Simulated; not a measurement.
# Random alloy of the monolayer 2H MoS2-WS2 line, x = 0.48 (75 atoms): geometry optimisation, part 2 of 3

Aim: bring random alloy of the monolayer 2H MoS2-WS2 line, x = 0.48 (75 atoms) to a nearby minimum of the energy and see what moves.

Kohn-Sham DFT, PBE, PAW (set soft_2), plane waves.

The cell: 13 Mo, 50 S and 12 W. The host structure and its lattice constant were typed by rule, without a check against the phase diagram. Only the Γ point is sampled in the main run, in a cell whose shortest periodic width is 14 Å. Spin–orbit coupling is left out.

So far. Step 3 (Relaxation): The relaxation changed the energy by -8.84 meV/atom, and atoms moved by 0.033 Å r.m.s., 0.062 Å at most.

## Step 5: Single point at the relaxed geometry

One more single point at the end of the walk gives the fuller output and checks the residual forces.

File input.yaml:

```yaml
crystal:
  lattice:
    - [15.9, 0.0, 0.0]
    - [-7.95, 13.7698, 0.0]
    - [0.0, 0.0, 18.5]
  atoms:
    - { symbol: Mo, position: [0.00028, 0.00027, 0.50004] }
    - { symbol: S, position: [0.13309, 0.06679, 0.58472] }
    - { symbol: S, position: [0.13319, 0.06685, 0.41532] }
    - { symbol: Mo, position: [0.00017, 0.1999, 0.50006] }
    [... 65 atom lines left out ...]
    - { symbol: Mo, position: [0.80054, 0.60041, 0.50017] }
    - { symbol: S, position: [0.93381, 0.66702, 0.58488] }
    - { symbol: S, position: [0.93377, 0.66696, 0.41531] }
    - { symbol: W, position: [0.80015, 0.80002, 0.50009] }
    - { symbol: S, position: [0.93343, 0.86668, 0.58485] }
    - { symbol: S, position: [0.9334, 0.86663, 0.41527] }
kpoints:
  mp_grid: { grid: [1, 1, 1] }
hamiltonian:
  xc: pbe
scf:
  occupations: { method: fermi_dirac, width: 0.025 }
output:
  forces: true
  populations: true
  dos:
    method: { smearing: { sigma: 0.08 } }
    de: 0.05
    projected: { site_lists: { Mo: [Mo], S: [S], W: [W] } }
  eigenvalues: true
  write_density: true
  write_potential: true
  volumetric_format: npy
```

The run is started by

```sh
> dft run input.yaml --threads 5 --pin off --max-ram 81920MiB --backend cuda --events-out ev --progress --plain --runs-dir out
```

Numbers of over 12 decimals in the logs are rounded to 6 here.

What it wrote:

```text
[...]
GPU FFT provider: cuFFT
GPU libraries: cuBLAS 13.8.2, cuFFT 12.4.0, cuSOLVER 12.3.4
Crystal: 75 atoms, lattice volume = 4050.387 Å³
Basis set: ecut = 420 eV, 79165 PW (Γ), exchange–correlation on 216×216×250 points (8 copies of the dense FFT grid, shifted against one another)
Bands: 400, of which v1, the nominal top of the filled ones, is band 325 counted from 1 (324 counted from 0)
Symmetry: 1 space group operations
[...]
k-points: 1
[...]
GPU buffer pool allocated for 1458000 grid points (all kernels)
[...]
SCF iter   1: F=—  HF=-234213.793786 eV  |F-HF|=—  |Δ(HF+E_count)|=         —  Δρ=3.37e-3  dr2=7.13e-1  ethr=1.77e-3  ⟨swp⟩=8.0  Hψ=1708  notcnv=0  defer=6
[...]
SCF iter  13: F=-234213.922923 eV  HF=-234213.922923 eV  |F-HF|=2.67e-7  |Δ(HF+E_count)|=   7.25e-8  Δρ=8.38e-7  dr2=1.81e-8  ethr=1.54e-11  ⟨swp⟩=18.0  Hψ=3711  notcnv=0
SCF 1 converged in 13 iterations: F = -234213.922923 eV  dr2 = 1.81e-8
[...]
SCF converged after 13 iterations
Free energy (F): -234213.922923 eV
[...]
Internal energy: -234213.922923 eV  (E = F + TS)
E sigma→0 (E₀):  -234213.922923 eV
Fermi energy:    0.553014 eV
[...]
--- Forces (eV/Å), atoms counted from 1 ---
  atom   1  Mo     0.00132739     0.00933193    -0.01193238
  atom   2  S     -0.00048749     0.00807632     0.01177740
  atom   3  S     -0.00264239    -0.00116119     0.00704896
  atom   4  Mo     0.01723691     0.03138527    -0.00059426
  atom   5  S     -0.01209246     0.00367512     0.00260814
  atom   6  S     -0.00608837     0.00123290    -0.00352554
  atom   7  Mo    -0.01687871     0.01394070     0.00529124
  atom   8  S      0.00031073     0.00246533    -0.00525105
  atom   9  S      0.00148166     0.01331804    -0.00116276
  atom  10  Mo     0.01116871     0.00966127     0.00226196
  atom  11  S     -0.00836262    -0.00836969     0.00320124
  atom  12  S     -0.00889236    -0.00436254     0.00201455
  atom  13  W      0.01342647    -0.02529250    -0.00056413
  atom  14  S      0.00263536    -0.01349289     0.00631093
[...]
atom  74  S      0.00003622    -0.01434182     0.01888413
  atom  75  S     -0.00087788    -0.01430026    -0.01670691
  max |Σ_I F_I| component: 1.04e-5 eV/Å
--- Band table (eV) ---
[...]
--- Löwdin populations: 75 sites ---
  site symbol       q [e]
     0     Mo     13.6999
     1      S      6.0691
     2      S      6.0700
[...]
74      S      6.0982
  spilling = 0.008411 (of n_electrons = 650.000000)
```

Elapsed: 3.8 s, on 1 × NVIDIA H100 80GB HBM3 with 5 threads of AMD EPYC 7R13 (Zen 3), shared host; peak memory 1.9 GiB; 7.5 s of CPU time.

That memory is the host's; the program planned up to 7.2 GiB on the GPU.

Numbers from this run:

- free energy: -234213.9229 eV
- free energy per atom: -3122.8523 eV/atom
- SCF cycles: 13
- r.m.s. force component: 0.0093 eV/Å
- longest force: 0.03581 eV/Å
- Fermi energy: 0.553 eV
- gap (highest filled to lowest empty level): 1.982 eV
- potential in mid-vacuum, over the Fermi level: 4.877 eV
- potential 4.5 Å over the upper face: 4.877 eV
- potential 4.5 Å under the lower face: 4.877 eV
- spilling of the projection: 0.008411

Löwdin charges by element (they lack the spilled electrons, 0.073 e an atom on average):

```csv
element,coordination,atoms,mean charge (e),spread,least,most
Mo,all,13,0.305,0.0141,0.280,0.322
S,all,50,-0.0913,0.014,-0.115,-0.0689
W,all,12,0.505,0.0109,0.486,0.527
```

Charge against the make-up of the first shell:

```csv
W neighbours of S,atoms,mean charge (e)
0,8,-0.07
1,20,-0.085
2,14,-0.1
3,8,-0.114
```

States in the cell by windows of 0.5 eV, zero at the Fermi level; the larger projections on atomic orbitals stand beside the total:

```csv
from (eV),to (eV),total,S p,Mo d,W d
-10,-7.5,0.0,0.0,0.0,0.0
-7.5,-7,1.2,0.7,0.1,0.2
-7,-6.5,19.0,11.7,1.9,2.4
-6.5,-6,41.8,24.7,7.2,6.9
-6,-5.5,12.0,9.1,1.1,1.1
-5.5,-5,36.0,21.3,5.5,5.4
-5,-4.5,24.5,13.0,4.3,3.3
-4.5,-4,46.9,30.7,8.0,6.9
-4,-3.5,16.7,11.4,2.2,1.9
-3.5,-3,41.6,23.8,9.0,7.4
-3,-2.5,22.1,17.4,2.0,1.5
-2.5,-2,39.8,33.6,2.7,2.0
-2,-1.5,25.0,6.9,9.5,7.2
-1.5,-1,22.2,5.9,8.2,7.2
-1,-0.5,1.1,0.4,0.4,0.3
-0.5,0.5,0.0,0.0,0.0,0.0
0.5,1,2.6,0.8,1.3,0.2
1,1.5,42.7,13.1,18.6,8.5
1.5,2,54.9,17.4,16.5,17.0
```

Between -26 and -10 eV lie 100 more states.

The stored curve holds about 450 of the 650 electrons; the rest, give or take the few that broadening carries across the Fermi level, lie in deeper levels below its range.

The levels nearest the highest filled one (over half full), pooled over k-points and spins:

```csv
level less the highest filled one (eV),occupation
-0.266,2
-0.256,2
-0.245,2
-0.235,2
-0.221,2
0,2
1.98,0
2.03,0
2.05,0
2.05,0
2.06,0
2.07,0
```

Planar average of the electrostatic potential energy along the normal, with the Fermi level as zero, after a running mean with a triangular window 4 Å wide at its base:

```csv
height (Å),potential energy (eV)
0.0,4.88
0.6,4.88
1.0,4.88
1.6,4.88
2.1,4.88
2.7,4.88
3.1,4.88
3.7,4.87
4.1,4.86
4.7,4.80
5.2,4.58
5.8,3.53
6.4,1.43
6.8,-0.78
7.4,-4.52
7.8,-7.32
8.4,-10.20
8.9,-11.69
9.5,-11.98
9.9,-10.79
10.5,-8.17
11.0,-5.52
11.5,-1.67
12.0,0.73
12.6,3.09
13.2,4.40
13.6,4.76
14.2,4.86
14.7,4.87
15.2,4.88
15.7,4.88
16.3,4.88
16.7,4.88
17.3,4.88
17.8,4.88
18.4,4.88
```

Valence density in the ca plane at fractional y = 0.000, with atoms of Mo and W within 0.2 Å of it. It is the smooth field of the valence electrons, not physical close to the nuclei.

Ten steps, logarithmic in the rise over the least value, from '0' (0.0 e/Å³) to '9' (6.4 e/Å³), each cell a mean:
```
00000000000000001234699853210000000000000000
00000000000000012344445444431000000000000000
00000000000000012444433344432000000000000000
00000000000000001234577644321000000000000000
00000000000000000124799853210000000000000000
00000000000000001234688753211000000000000000
00000000000000012344444444431000000000000000
00000000000000012444434444431000000000000000
00000000000000001234688743321000000000000000
00000000000000000124799953210000000000000000
00000000000000001234578643321000000000000000
00000000000000012444433344432000000000000000
00000000000000012344444444431000000000000000
00000000000000001234688753210000000000000000
00000000000000001124799853210000000000000000
00000000000000001334567644321000000000000000
00000000000000012444433344432000000000000000
00000000000000012344455444431000000000000000
00000000000000001224799853210000000000000000
00000000000000001124799853210000000000000000
00000000000000012344456544321000000000000000
00000000000000012444433344432000000000000000
00000000000000002344466544321000000000000000
00000000000000001124799853210000000000000000
```
Columns run along c (18.5 Å), rows up along a (15.9 Å). Atoms in or near the plane, at fractional coordinates: Mo at (0.50, 0.00), Mo at (0.50, 0.20), W at (0.50, 0.40), Mo at (0.50, 0.60), W at (0.50, 0.80).

Electrostatic potential energy in the ca plane at fractional y = 0.000, with atoms of Mo and W within 0.2 Å of it. With pseudopotentials it is smooth inside the atoms' cores, unlike the true potential.

Ten even steps from '0' (-37 eV) to '9' (5 eV), each cell a mean:
```
99999999999999999997200058999999999999999999
99999999999999999878765787899999999999999999
99999999999999999877888887789999999999999999
99999999999999999988521378899999999999999999
99999999999999999997100048999999999999999999
99999999999999999987300168999999999999999999
99999999999999999877877787789999999999999999
99999999999999999877877887789999999999999999
99999999999999999988410268999999999999999999
99999999999999999997100048999999999999999999
99999999999999999988521378999999999999999999
99999999999999999877888887789999999999999999
99999999999999999878766787889999999999999999
99999999999999999997300158999999999999999999
99999999999999999997100048999999999999999999
99999999999999999988632478899999999999999999
99999999999999999877888887789999999999999999
99999999999999999888755688899999999999999999
99999999999999999997200058999999999999999999
99999999999999999997200058999999999999999999
99999999999999999888744578899999999999999999
99999999999999999777888887789999999999999999
99999999999999999888643578899999999999999999
99999999999999999997100058999999999999999999
```
Columns run along c (18.5 Å; values clipped at the 3rd and 97th percentile), rows up along a (15.9 Å). Atoms in or near the plane, at fractional coordinates: Mo at (0.50, 0.00), Mo at (0.50, 0.20), W at (0.50, 0.40), Mo at (0.50, 0.60), W at (0.50, 0.80).

Mean Löwdin charges: Mo +0.31, S -0.09, W +0.51 e (they miss 0.84 % of the electrons, so they add up to more than the cell's charge). The charge on S changes by -0.015 e for each W neighbour that takes the place of another kind, on average. The potential stands 5.86 eV above the highest filled level over the upper face and 5.86 eV under the lower one, a reading of the ionisation potential at this level on the run's k-points.

A closer look about S33, picked at random: 11 atoms, nearest first, numbered in the order of the input, with positions taken from that point.

```csv
atom,x,y,z,distance (Å),bonds,Löwdin charge (e)
S33,0.00,0.00,0.00,0.00,3,-0.10
W49,0.00,1.83,1.57,2.41,6,0.49
W31,-1.59,-0.92,1.57,2.42,6,0.52
Mo46,1.59,-0.92,1.57,2.42,6,0.28
S32,0.00,0.00,3.14,3.14,3,-0.10
S30,-1.59,-2.75,0.00,3.17,3,-0.09
S45,1.59,-2.75,0.00,3.18,3,-0.09
S51,1.59,2.75,0.00,3.18,3,-0.11
S36,-1.59,2.76,0.00,3.18,3,-0.11
S48,3.18,0.00,0.00,3.18,3,-0.10
S18,-3.19,0.00,0.00,3.19,3,-0.10
```

The column of bonds counts only the pairs S-Mo within 3.03 Å, S-W within 3.12 Å; other neighbours, such as metal atoms beside each other in a compound, aren't counted, and periodic images can show an atom twice.

## Step 6: K-mesh 2×2×1

Large cells are often run on few k-points; this run checks whether the reference had enough.

input.yaml: that of step 5 with these lines changed.

```diff
@@ -8,3 +8,3 @@
 kpoints:
-  mp_grid: { grid: [1, 1, 1] }
+  mp_grid: { grid: [2, 2, 1] }
 hamiltonian:
@@ -21,4 +21 @@
   eigenvalues: true
-  write_density: true
-  write_potential: true
-  volumetric_format: npy
```

What it wrote:

```text
[...]
GPU FFT provider: cuFFT
GPU libraries: cuBLAS 13.8.2, cuFFT 12.4.0, cuSOLVER 12.3.4
Crystal: 75 atoms, lattice volume = 4050.387 Å³
Basis set: ecut = 420 eV, 79165 PW (Γ), exchange–correlation on 216×216×250 points (8 copies of the dense FFT grid, shifted against one another)
Bands: 400, of which v1, the nominal top of the filled ones, is band 325 counted from 1 (324 counted from 0)
Symmetry: 1 space group operations
[...]
k-points: 4
[...]
GPU buffer pool allocated for 1458000 grid points (all kernels)
[...]
SCF iter   1: F=—  HF=-234213.817218 eV  |F-HF|=—  |Δ(HF+E_count)|=         —  Δρ=3.41e-3  dr2=7.45e-1  ethr=1.77e-3  ⟨swp⟩=7.8  Hψ=6966  notcnv=0  defer=21
[...]
SCF iter  12: F=—  HF=-234213.950017 eV  |F-HF|=—  |Δ(HF+E_count)|=   2.57e-7  Δρ=1.95e-6  dr2=4.22e-7  ethr=5.84e-10  ⟨swp⟩=2.0  Hψ=2013  notcnv=0  defer=249
SCF iter  13: F=-234213.950017 eV  HF=-234213.950017 eV  |F-HF|=9.59e-8  |Δ(HF+E_count)|=   3.43e-9  Δρ=8.56e-7  dr2=3.32e-8  ethr=1.54e-11  ⟨swp⟩=14.0  Hψ=8462  notcnv=0
SCF 1 converged in 13 iterations: F = -234213.950017 eV  dr2 = 3.32e-8
[...]
SCF converged after 13 iterations
Free energy (F): -234213.950017 eV
[...]
Internal energy: -234213.950017 eV  (E = F + TS)
E sigma→0 (E₀):  -234213.950017 eV
Fermi energy:    0.494477 eV
[...]
Σ components = -234213.950017   (vs F -234213.950017, Δ=0.00e0)
--- Forces (eV/Å), atoms counted from 1 ---
  atom   1  Mo    -0.00549919     0.00044082    -0.01196498
  atom   2  S      0.00144905     0.00866719     0.01363109
  atom   3  S     -0.00075588    -0.00060012     0.00519432
  atom   4  Mo     0.01067339     0.02849369    -0.00064609
[...]
atom  75  S      0.00336044    -0.01187915    -0.01521393
  max |Σ_I F_I| component: 6.62e-6 eV/Å
--- Band table (eV) ---
[...]
--- Löwdin populations: 75 sites ---
  site symbol       q [e]
     0     Mo     13.6986
     1      S      6.0691
     2      S      6.0700
[...]
74      S      6.0982
  spilling = 0.008443 (of n_electrons = 650.000000)
```

Run time: 6.4 s. Hardware: 1 × NVIDIA H100 80GB HBM3 with 5 threads; peak memory 3.9 GiB.

That memory is the host's; the program planned up to 34.7 GiB on the GPU.

Geometry and reference: those of the single point at the relaxed geometry.

Forces differ from those of the single point at the relaxed geometry by 2.7 meV/Å r.m.s.; the energy by -0.36 meV/atom and the gap by -0.100 eV.

## Step 7: Functional HSE06

HSE06 mixes in a quarter of exact exchange at short range, which counters self-interaction, at a higher cost.

This step: Kohn-Sham DFT, HSE06, PAW (set soft_2), plane waves.

input.yaml: that of step 6 with these lines changed.

```diff
@@ -8,5 +8,5 @@
 kpoints:
-  mp_grid: { grid: [2, 2, 1] }
+  mp_grid: { grid: [1, 1, 1] }
 hamiltonian:
-  xc: pbe
+  xc: hse06
 scf:
```

What it wrote:

```text
[...]
GPU FFT provider: cuFFT
GPU libraries: cuBLAS 13.8.2, cuFFT 12.4.0, cuSOLVER 12.3.4
Crystal: 75 atoms, lattice volume = 4050.387 Å³
Basis set: ecut = 420 eV, 79165 PW (Γ), exchange–correlation on 216×216×250 points (8 copies of the dense FFT grid, shifted against one another)
Bands: 400, of which v1, the nominal top of the filled ones, is band 325 counted from 1 (324 counted from 0)
Symmetry: 1 space group operations
[...]
k-points: 1
[...]
GPU buffer pool allocated for 1458000 grid points (all kernels)
[...]
SCF iter   1: F=—  HF=-234213.703329 eV  |F-HF|=—  |Δ(HF+E_count)|=         —  Δρ=3.32e-3  dr2=3.53e-1  ethr=1.77e-3  ⟨swp⟩=7.0  Hψ=2097  notcnv=0  reapply=1
[...]
SCF iter   8: F=—  HF=-234213.879932 eV  |F-HF|=—  |Δ(HF+E_count)|=   5.01e-4  Δρ=1.04e-4  dr2=5.56e-4  ethr=2.17e-7  ⟨swp⟩=3.0  Hψ=749  notcnv=0
SCF iter   9: F=-234213.880013 eV  HF=-234213.880073 eV  |F-HF|=6.08e-5  |Δ(HF+E_count)|=   1.41e-4  Δρ=4.87e-5  dr2=1.18e-4  ethr=8.55e-8  ⟨swp⟩=3.0  Hψ=732  notcnv=0
SCF 1 stopped early in 9 iterations: F = -234213.880013 eV  dr2 = 1.18e-4
[...]
GPU FFT provider: cuFFT
GPU libraries: cuBLAS 13.8.2, cuFFT 12.4.0, cuSOLVER 12.3.4
[...]
GPU buffer pool allocated for 1458000 grid points (all kernels)
[...]
Exchange kernel: α = 0.2500, screened, ω = 0.2079 Å⁻¹, Wigner–Seitz truncation, v(0) = 1034.2455 eV·Å³, q-mesh 1×1×1, nearest image of the exchange supercell L = 15.90 Å, pair-density grid 72×72×81, without the augmentation charges, whose exchange is taken in its separable form (sized by the pseudopotential files, 96×96×125 at the most)
Frozen-core exchange: fock
SCF iter   1: F=—  HF=-234277.519234 eV  |F-HF|=—  |Δ(HF+E_count)|=         —  Δρ=5.65e-3  dr2=2.59e0  ethr=1.82e-7  ⟨swp⟩=10.0  Hψ=2691  notcnv=0  reapply=1
[...]
SCF iter  10: F=—  HF=-234277.159672 eV  |F-HF|=—  |Δ(HF+E_count)|=   9.53e-4  Δρ=1.05e-4  dr2=1.40e-3  ethr=4.90e-8  ⟨swp⟩=4.0  Hψ=928  notcnv=0
SCF iter  11: F=-234277.159468 eV  HF=-234277.159512 eV  |F-HF|=4.42e-5  |Δ(HF+E_count)|=   1.60e-4  Δρ=3.73e-5  dr2=5.81e-5  ethr=4.90e-8  ⟨swp⟩=3.0  Hψ=872  notcnv=0
SCF 2 stopped early in 11 iterations: F = -234277.159468 eV  dr2 = 5.81e-5
  Residual-converged pass: ⟨swp⟩=5.0  Hψ=1348  notcnv=0  max |occ|·‖R‖ = 5.7e-6 eV (tolerance 6.7e-6 eV)  dr2=5.86e-5  dr2_onsite=2.54e-6  max |Δocc| = 0.0e0
hybrid outer 1: dexx = +2.302e-1 eV, tail = 2.07e-4 eV
GPU FFT provider: cuFFT
GPU libraries: cuBLAS 13.8.2, cuFFT 12.4.0, cuSOLVER 12.3.4
GPU buffer pool allocated for 1458000 grid points (all kernels)
[...]
Frozen-core exchange: fock
SCF iter   1: F=—  HF=-234277.159510 eV  |F-HF|=—  |Δ(HF+E_count)|=         —  Δρ=2.83e-5  dr2=5.43e-5  ethr=1.59e-7  ⟨swp⟩=8.0  Hψ=995  notcnv=0
[...]
SCF iter  10: F=—  HF=-234277.159506 eV  |F-HF|=—  |Δ(HF+E_count)|=   2.56e-9  Δρ=4.86e-7  dr2=2.53e-8  ethr=1.27e-11 (applied; sched 3.23e-12)  ⟨swp⟩=2.0  Hψ=729  notcnv=0
SCF iter  11: F=-234277.159505 eV  HF=-234277.159505 eV  |F-HF|=2.18e-9  |Δ(HF+E_count)|=   2.12e-9  Δρ=2.39e-7  dr2=7.22e-9  ethr=1.27e-11 (applied; sched 3.18e-12)  ⟨swp⟩=2.0  Hψ=729  notcnv=0
SCF 3 converged in 11 iterations: F = -234277.159505 eV  dr2 = 7.22e-9
[...]
hybrid outer 2: dexx = +4.640e-6 eV, tail = 4.39e-8 eV, Δε = 1.76e-3 eV (about 3.00e-5 eV left of the loop's levels), ΔF = 3.49e-3 eV/Å (tail 3.90e-4)
hybrid SCF converged: 2 outer / 22 inner (+9 warm-up), last move |dexx| = 4.64e-6 eV, tail = 4.39e-8 eV
Stability not checked: this state was not tested for a lower state beside it, because the functional holds exact exchange (a hybrid, or Hartree-Fock), whose exchange loop this test does not read (fock_operator; see scf.lower_state_search)
Free energy (F): -234277.159506 eV
Frozen-core exchange: fock
[...]
Internal energy: -234277.159506 eV  (E = F + TS)
E sigma→0 (E₀):  -234277.159506 eV
Fermi energy:    0.413676 eV
[...]
Σ components = -234277.159506   (vs F -234277.159506, Δ=-2.91e-11)
--- Forces (eV/Å), atoms counted from 1 ---
  atom   1  Mo     0.01050058     0.03179552    -0.01170261
  atom   2  S      0.00082355     0.00773251    -0.52396134
  atom   3  S     -0.00184197    -0.00183935     0.54349983
  atom   4  Mo     0.02008105     0.03512590    -0.00007419
[...]
atom  75  S     -0.00078062    -0.01804079     0.49110395
  max |Σ_I F_I| component: 7.55e-5 eV/Å
--- Band table (eV) ---
[...]
--- Löwdin populations: 75 sites ---
  site symbol       q [e]
     0     Mo     13.6473
     1      S      6.0876
     2      S      6.0886
[...]
74      S      6.1177
  spilling = 0.009106 (of n_electrons = 650.000000)
```

Wall time 19 s (1 × NVIDIA H100 80GB HBM3 with 5 threads); peak memory 3.1 GiB.

That memory is the host's; the program planned up to 10.2 GiB on the GPU.

Geometry and reference: those of the single point at the relaxed geometry.

Forces differ from those of the single point at the relaxed geometry by 243 meV/Å r.m.s.; the gap by +0.60 eV.

Read from the output:

| Quantity | Value |
| --- | --- |
| free energy | -234277.1595 eV |
| free energy per atom | -3123.6955 eV/atom |
| SCF cycles | 31 |
| r.m.s. force component | 0.243 eV/Å |
| longest force | 0.5523 eV/Å |
| Fermi energy | 0.4137 eV |
| gap (highest filled to lowest empty level) | 2.586 eV |
| spilling of the projection | 0.009106 |

Length of the force by element:

```csv
element,coordination,atoms,mean length of the force (eV/Å),spread,least,most
Mo,all,13,0.0309,0.0101,0.0139,0.0487
S,all,50,0.514,0.0148,0.486,0.552
W,all,12,0.0378,0.0211,0.0073,0.0704
```

Löwdin charges by element (they lack the spilled electrons, 0.079 e an atom on average):

```csv
element,coordination,atoms,mean charge (e),spread,least,most
Mo,all,13,0.358,0.0151,0.330,0.376
S,all,50,-0.111,0.0142,-0.135,-0.0876
W,all,12,0.566,0.0119,0.545,0.590
```

Charge against the make-up of the first shell:

```csv
W neighbours of S,atoms,mean charge (e)
0,8,-0.089
1,20,-0.104
2,14,-0.119
3,8,-0.133
```

(Part 2 of 3 ends here.)

[Logs are printed without paths, hosts, clocks, repeated set-up lines and the standing remarks that a program may print on its own settings, such as how far it seeks lower states.]

[Hosts, paths, dates, database ids (printed as entryN), source tags and the programs' standing remarks are cut or masked in the printed files.]
